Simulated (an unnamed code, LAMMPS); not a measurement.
# What went wrong? liquid Al at 1200 K (86 atoms)

Program: the unnamed code. The cell: 86 Al.

The input, input.yaml:

```yaml
crystal:
  lattice:
    - [11.95119, 0.0, 0.0]
    - [0.0, 11.95119, 0.0]
    - [0.0, 0.0, 11.95119]
  atoms:
    - { symbol: Al, position: [0.39489, 0.02316, 0.84594] }
    - { symbol: Al, position: [0.89656, 0.98012, 0.34448] }
    - { symbol: Al, position: [0.79226, 0.47097, 0.24976] }
    - { symbol: Al, position: [0.40493, 0.2917, 0.47878] }
    - { symbol: Al, position: [0.95394, 0.12752, 0.5076] }
    - { symbol: Al, position: [0.7949, 0.31742, 0.63174] }
    - { symbol: Al, position: [0.27916, 0.31227, 0.78181] }
    - { symbol: Al, position: [0.71918, 0.60405, 0.60503] }
    - { symbol: Al, position: [0.9178, 0.50861, 0.74143] }
    - { symbol: Al, position: [0.87494, 0.57149, 0.41162] }
    - { symbol: Al, position: [0.8181, 0.03387, 0.12056] }
    - { symbol: Al, position: [0.72499, 0.85801, 0.68408] }
    - { symbol: Al, position: [0.49492, 0.92519, 0.26047] }
    - { symbol: Al, position: [0.03092, 0.91932, 0.15455] }
    - { symbol: Al, position: [0.23296, 0.15275, 0.92153] }
    - { symbol: Al, position: [0.46922, 0.56069, 0.49802] }
    - { symbol: Al, position: [0.05319, 0.95854, 0.90315] }
    - { symbol: Al, position: [0.03486, 0.51585, 0.93592] }
    [... 62 atom lines left out ...]
    - { symbol: Al, position: [0.13488, 0.75359, 0.83252] }
    - { symbol: Al, position: [0.2723, 0.43519, 0.58452] }
    - { symbol: Al, position: [0.76923, 0.58504, 0.0555] }
    - { symbol: Al, position: [0.41688, 0.66954, 0.26457] }
    - { symbol: Al, position: [0.233, 0.92602, 0.9927] }
    - { symbol: Al, position: [0.52476, 0.62618, 0.70156] }
kpoints:
  mp_grid: { grid: [2, 2, 2] }
hamiltonian:
  xc: b3-lyp
scf:
  occupations: { method: methfessel_paxton, width: 0.15 }
  max_iter: 80
output:
  forces: true
```

The run is started by

```console
$ dft run input.yaml --threads 4 --pin off --max-ram 8192MiB --backend cpu --events-out ev --progress --plain --runs-dir out
```

The log of the run:

```text
Error: YAML parse error: error: line 96 column 7: hamiltonian.xc: unknown variant `b3-lyp`, expected one of `lda`, `lda-pw`, `pw92`, `pbe`, `pbesol`, `rpbe`, `revpbe`, `blyp`, `pbe0`, `revpbe0`, `b3lyp`, `b3lyp5`, `hse06`, `wpbeh`, `hiss`, `lc_wpbe`, `cam_b3lyp`, `hf`, `r2scan`, `r2scanh`, `r2scan0`, `r2scan50`
  --> <input>:96:7
   |
94 |   mp_grid: { grid: [2, 2, 2] }
95 | hamiltonian:
96 |   xc: b3-lyp
   |       ^ hamiltonian.xc: unknown variant `b3-lyp`, expected one of `lda`, `lda-pw`, `pw92`, `pbe`, `pbesol`, `rpbe`, `revpbe`, `blyp`, `pbe0`, `revpbe0`, `b3lyp`, `b3lyp5`, `hse06`, `wpbeh`, `hiss`, `lc_wpbe`, `cam_b3lyp`, `hf`, `r2scan`, `r2scanh`, `r2scan0`, `r2scan50`
97 | scf:
98 |   occupations: { method: methfessel_paxton, width: 0.15 }
   |
```

Run time: 0.02 s. Hardware: 4 threads of Arm Neoverse V2, shared host; peak memory 0.022 GiB.

What is at fault here, and what would mend it?

An unknown functional: hamiltonian.xc = "b3-lyp".

The fix is to type the functional by a name that the program lists.

The program refused it before any cycle.

[Logs are printed without paths, hosts, clocks, repeated set-up lines and the standing remarks that a program may print on its own settings, such as how far it seeks lower states.]

[Hosts, paths, dates, database ids (printed as entryN), source tags and the programs' standing remarks are cut or masked in the printed files.]
